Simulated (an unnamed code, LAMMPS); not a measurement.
# Electronic structure of aqueous Zn2+ and SO4 2-, 2.2 mol of salt per kg of water at 330 K (165 atoms), part 2 of 2

Wanted: forces, charges and levels of aqueous Zn2+ and SO4 2-, 2.2 mol of salt per kg of water at 330 K (165 atoms).

unnamed code; Kohn-Sham DFT, LDA, PAW (set soft_2), plane waves.

The cell: 59 O, 2 S, 102 H and 2 Zn. The network of contacts between molecules at the start is that of the classical potential that made the cell. The functional has no dispersion term. The density was typed from a rule of thumb and may lie off the real one at this temperature. The Brillouin zone is sampled at Γ only, in a cell whose shortest periodic width is 12 Å.

So far: The starting structure; The classical run that made the cell; Plane-wave single point.

## (3) Plane-wave single point (continued)

Electrostatic potential energy in the ab plane at fractional z = 0.154, with atoms of O and H and Zn within 0.2 Å of it. With pseudopotentials it is smooth inside the atoms' cores, unlike the true potential.

Ten even steps from '0' (-37 eV) to '9' (6 eV), each cell a mean:
```
99999999999999986899999743799999
99999999998535898999999400299999
99999999996001799999999611499999
87899999997314899999899998998888
41279999999888999998889999998753
03689999999999999996579999999710
48999999999999999982049999999852
78999999999999999986478789998755
27889999999999999999998457786200
16878999999999999999999874475100
47888999999999999999999997787411
78777889999998999999999999999877
57766535886631489999999999999986
68876000560000079999999999999997
99988202786642599999999999999999
88999878899999999999999999999999
35899986789999999999999999999997
13899986799999999999999999999965
78999986789999999999999999999977
99999973489999999999999999989999
99999982279999999999999999888999
99999998899999999997369999999999
99999999999999999986268999999999
99999999999999988898889999999999
```
Columns run along a (11.5 Å; values clipped at the 3rd and 97th percentile), rows up along b (11.5 Å). Atoms in or near the plane, at fractional coordinates: O at (0.20, 0.42), H at (0.24, 0.15), O at (0.78, 0.92), O at (0.38, 0.88), O at (0.41, 0.43), H at (0.33, 0.43), H at (0.63, 0.07), H at (0.05, 0.80), H at (0.02, 0.28), Zn at (0.96, 0.60).

Mean Löwdin charges: H +0.39, O -0.71, S +2.59, Zn +1.55 e (they miss 1.1 % of the electrons, so they add up to more than the cell's charge). The largest share in the top eV of filled states is O p (86 % of the projected weight), and in the lowest eV of empty states H s (67 % of the projected weight).

## (4) Structure statistics

These statistics describe the geometry on which the runs were made.

Density 1.35 g/cm³, 9.236 Å³ an atom.

g(r), total and by pair (bins of 0.2 Å):

```
r (Å)  total   H-H   H-O   H-S  H-Zn   O-O    O-S
 0.90   2.02  0.00  4.55  0.00  0.00  0.00   0.00
 1.10   2.50  0.00  5.65  0.00  0.00  0.00   0.00
 1.30   0.02  0.00  0.00  0.00  0.00  0.00   2.72
 1.50   0.29  0.00  0.30  0.00  0.00  0.00  17.55
 1.70   1.39  2.32  1.10  0.00  0.00  0.00   0.00
 1.90   0.60  0.31  0.83  0.00  0.00  0.00   0.00
 2.10   0.67  1.16  0.44  0.00  0.00  0.08   0.00
 2.30   0.54  0.97  0.19  1.07  0.00  0.52   0.00
 2.50   0.68  1.06  0.21  1.36  2.35  0.93   0.00
 2.70   1.11  0.98  0.69  1.65  4.61  2.65   0.00
 2.90   1.11  0.86  1.23  2.50  1.09  1.50   0.00
 3.10   0.97  0.88  1.17  0.64  0.29  0.72   0.51
 3.30   1.21  0.93  1.59  0.57  0.00  1.02   1.40
 3.50   1.19  1.05  1.34  1.44  0.47  1.08   2.10
 3.70   1.06  1.05  1.09  0.67  0.64  0.91   3.00
 3.90   0.98  1.00  0.89  1.38  0.79  1.03   2.70
 4.10   1.05  1.20  0.92  1.25  0.52  1.04   0.90
 4.30   1.04  1.10  1.01  0.65  1.44  0.94   0.29
 4.50   0.92  0.99  0.89  1.46  0.88  0.83   0.00
 4.70   0.96  0.99  0.90  0.67  1.48  1.15   0.23
 4.90   0.93  0.87  0.96  0.99  1.23  0.99   0.64
 5.10   1.02  1.08  1.04  0.80  1.03  0.81   0.40
 5.30   1.00  0.92  1.11  0.74  1.06  0.95   1.28
 5.50   0.96  0.93  0.98  1.17  1.00  0.96   0.67
 5.70   0.97  0.96  0.95  0.91  1.82  0.98   0.95
```

Bonds by pair of elements; cutoffs follow the first minimum of g(r), held within bounds set by covalent radii, and pairs that aren't listed don't count as bonded:

```
pair A-B  cutoff (Å)  bonds  mean length (Å)  spread (Å)  shortest (Å)  B about A  A about B
     H-O        1.21    102                1           0             1          1       1.73
     O-S        1.88      8             1.43       0.026          1.37      0.136          4
    O-Zn        2.48     12             1.92       0.098          1.72      0.203          6
```

How many atoms have how many bonded neighbours:

```
element  mean    1   2  3  4  6
      H     1  102   0  0  0  0
      O  2.07    5  45  9  0  0
      S     4    0   0  0  2  0
     Zn     6    0   0  0  0  2
```

Bond angles, per cent of each kind in bins of 5°:

```
angle (°)  H-O-H  O-Zn-O  H-O-Zn  O-S-O
    70–75    0.0     3.3     0.0    0.0
    75–80    0.0     0.0     0.0    0.0
    80–85    0.0     3.3     0.0    0.0
    85–90    0.0    36.7     0.0    0.0
    90–95    0.0    20.0     0.0    8.3
   95–100    0.0    13.3     0.0    0.0
  100–105    0.0     0.0     0.0    0.0
  105–110  100.0     3.3     5.6   41.7
  110–115    0.0     0.0     5.6   33.3
  115–120    0.0     0.0    22.2   16.7
  120–125    0.0     0.0    22.2    0.0
  125–130    0.0     0.0    22.2    0.0
  130–135    0.0     0.0    11.1    0.0
  135–140    0.0     0.0     5.6    0.0
  140–145    0.0     0.0     5.6    0.0
  145–150    0.0     0.0     0.0    0.0
  150–155    0.0     0.0     0.0    0.0
  155–160    0.0     3.3     0.0    0.0
  160–165    0.0     0.0     0.0    0.0
  165–170    0.0     0.0     0.0    0.0
  170–175    0.0     6.7     0.0    0.0
  175–180    0.0    10.0     0.0    0.0
```

Bond angles (no mean is given where the spread exceeds 20°):

```
 angle  count  mean (°)  spread (°)
 H-O-H     51       110           0
O-Zn-O     30         -           -
H-O-Zn     18       124         8.3
 O-S-O     12       109         5.8
S-O-Zn      3         -           -
```

Hydrogen bonds between water molecules (O–O under 3.5 Å, H–O···O angle under 30°):

```
hydrogen bonds to other water  molecules
                            0          0
                            1          6
                            2         10
                            3         18
                            4         17
```

First shells of the ions:

```
ion  count                 shell  mean number
 Zn      2  water O within 2.8 A          4.5
```

Bond length by coordination (bonds to H left out):

```
element  coordination  atoms  mean bond length (Å)
      O             1      5                  1.42
      O             2      3                  1.62
      O             3      9                  1.96
```

Rings of the network by King's shortest-path rule, up to 12 atoms, one path for each pair of neighbours; H, halogens, alkali and alkaline-earth atoms are left out, and the last column divides by all other atoms, bonded or not:

```
ring size (atoms)  rings  per network atom
                4      1             0.016
```

For some of the pairs, g(r) has its first main peak near 1.6 Å (H-H), 1.0 Å (H-O), 2.6 Å (H-Zn), 2.8 Å (O-O) and 1.4 Å (O-S). Counting bonds as in the table, all H atoms have 1, 76 % of O atoms have 2, all S atoms have 4 and all Zn atoms have 6 bonded neighbours. The 51 water molecules hold 2.9 hydrogen bonds each to other water on average, with a mean O–O distance of 2.86 Å. Ion shells in this frame: Zn 4.5 (water O within 2.8 Å). All rings counted have 4 atoms.

A closer look about H84, picked at random: 15 atoms, nearest first, numbered in the order of the input, with positions taken from that point.

```
atom      x      y      z  distance (Å)  bonds  Löwdin charge (e)     Fx     Fy  Fz (eV/Å)
 H84   0.00   0.00   0.00          0.00      1               0.37  -0.43   0.17      -0.62
 O83  -0.45   0.02  -0.89          1.00      2              -0.72  -0.19  -0.34      -0.44
  O5   0.58  -0.09   1.47          1.59      1              -0.74   0.16  -1.31      -2.05
 H85   0.22   0.21  -1.60          1.63      1               0.37   0.04   0.29       0.20
H115   1.37  -1.57   0.70          2.20      1               0.39   0.70  -0.02       0.10
 H15   1.58   1.03   1.16          2.22      1               0.37  -0.10   0.50      -0.53
H111  -0.98  -1.70  -1.64          2.56      1               0.39  -0.10  -0.02      -0.20
H148  -1.07   1.42   1.92          2.62      1               0.37  -0.68   0.78      -0.32
 O14   1.98   1.79   0.65          2.75      2              -0.70   0.12   1.29      -0.01
H106  -1.33   1.88  -1.66          2.84      1               0.39  -0.06   0.31      -0.53
  S2   0.37  -0.09   2.90          2.93      4               2.62   2.20  -5.39      -0.50
O146  -1.77   1.93   1.41          2.97      2              -0.68  -0.22   0.30      -0.38
O113   2.08  -2.12   0.26          2.99      2              -0.65   0.29  -0.29       0.31
 H16   1.38   2.59   0.71          3.02      1               0.38   0.65  -1.06      -0.08
 H27  -2.88   0.78   0.50          3.03      1               0.39  -0.03  -0.08      -0.39
```

The column of bonds counts only the pairs H-O within 1.21 Å, O-S within 1.88 Å, O-Zn within 2.48 Å; other neighbours, such as metal atoms beside each other in a compound, aren't counted, and periodic images can show an atom twice.

## (5) Results

| Item | Value |
| --- | --- |
| free energy per atom | -258.1670 eV/atom |
| pressure | 0.2054 GPa |
| r.m.s. force component | 0.829 eV/Å |
| gap (highest filled to lowest empty level) | 3.534 eV |
| wall time of the 1 DFT run | 14 s |

In words: Between filled and empty levels lie 3.53 eV (at Γ alone); a local or semilocal functional tends to put such gaps too low. In a disordered cell it changes from sample to sample and from frame to frame. Counting bonds as in the table, all H atoms have 1, 76 % of O atoms have 2, all S atoms have 4 and all Zn atoms have 6 bonded neighbours. The 51 water molecules hold 2.9 hydrogen bonds each to other water on average, with a mean O–O distance of 2.86 Å.

What to keep in mind: The force components of 0.83 eV/Å r.m.s. hold both thermal displacement and the mismatch between the potential that made the cell and DFT, above all in bond lengths inside molecules. The pressure of a single frame lacks the kinetic term.

Wall times in the study that this comes from, which may hold more runs than are used here (Zn2H102S2O59, 165 atoms), on shared hosts:

| program | run | level | k-mesh | cutoff | hardware | wall time |
| --- | --- | --- | --- | --- | --- | --- |
| unnamed code | SCF and DOS | LDA | 1×1×1 | 420 eV | 8 threads of Arm Neoverse V2 | 14 s |

[Logs are printed without paths, hosts, clocks, repeated set-up lines and the standing remarks that a program may print on its own settings, such as how far it seeks lower states.]

[Hosts, paths, dates, database ids (printed as entryN), source tags and the programs' standing remarks are cut or masked in the printed files.]
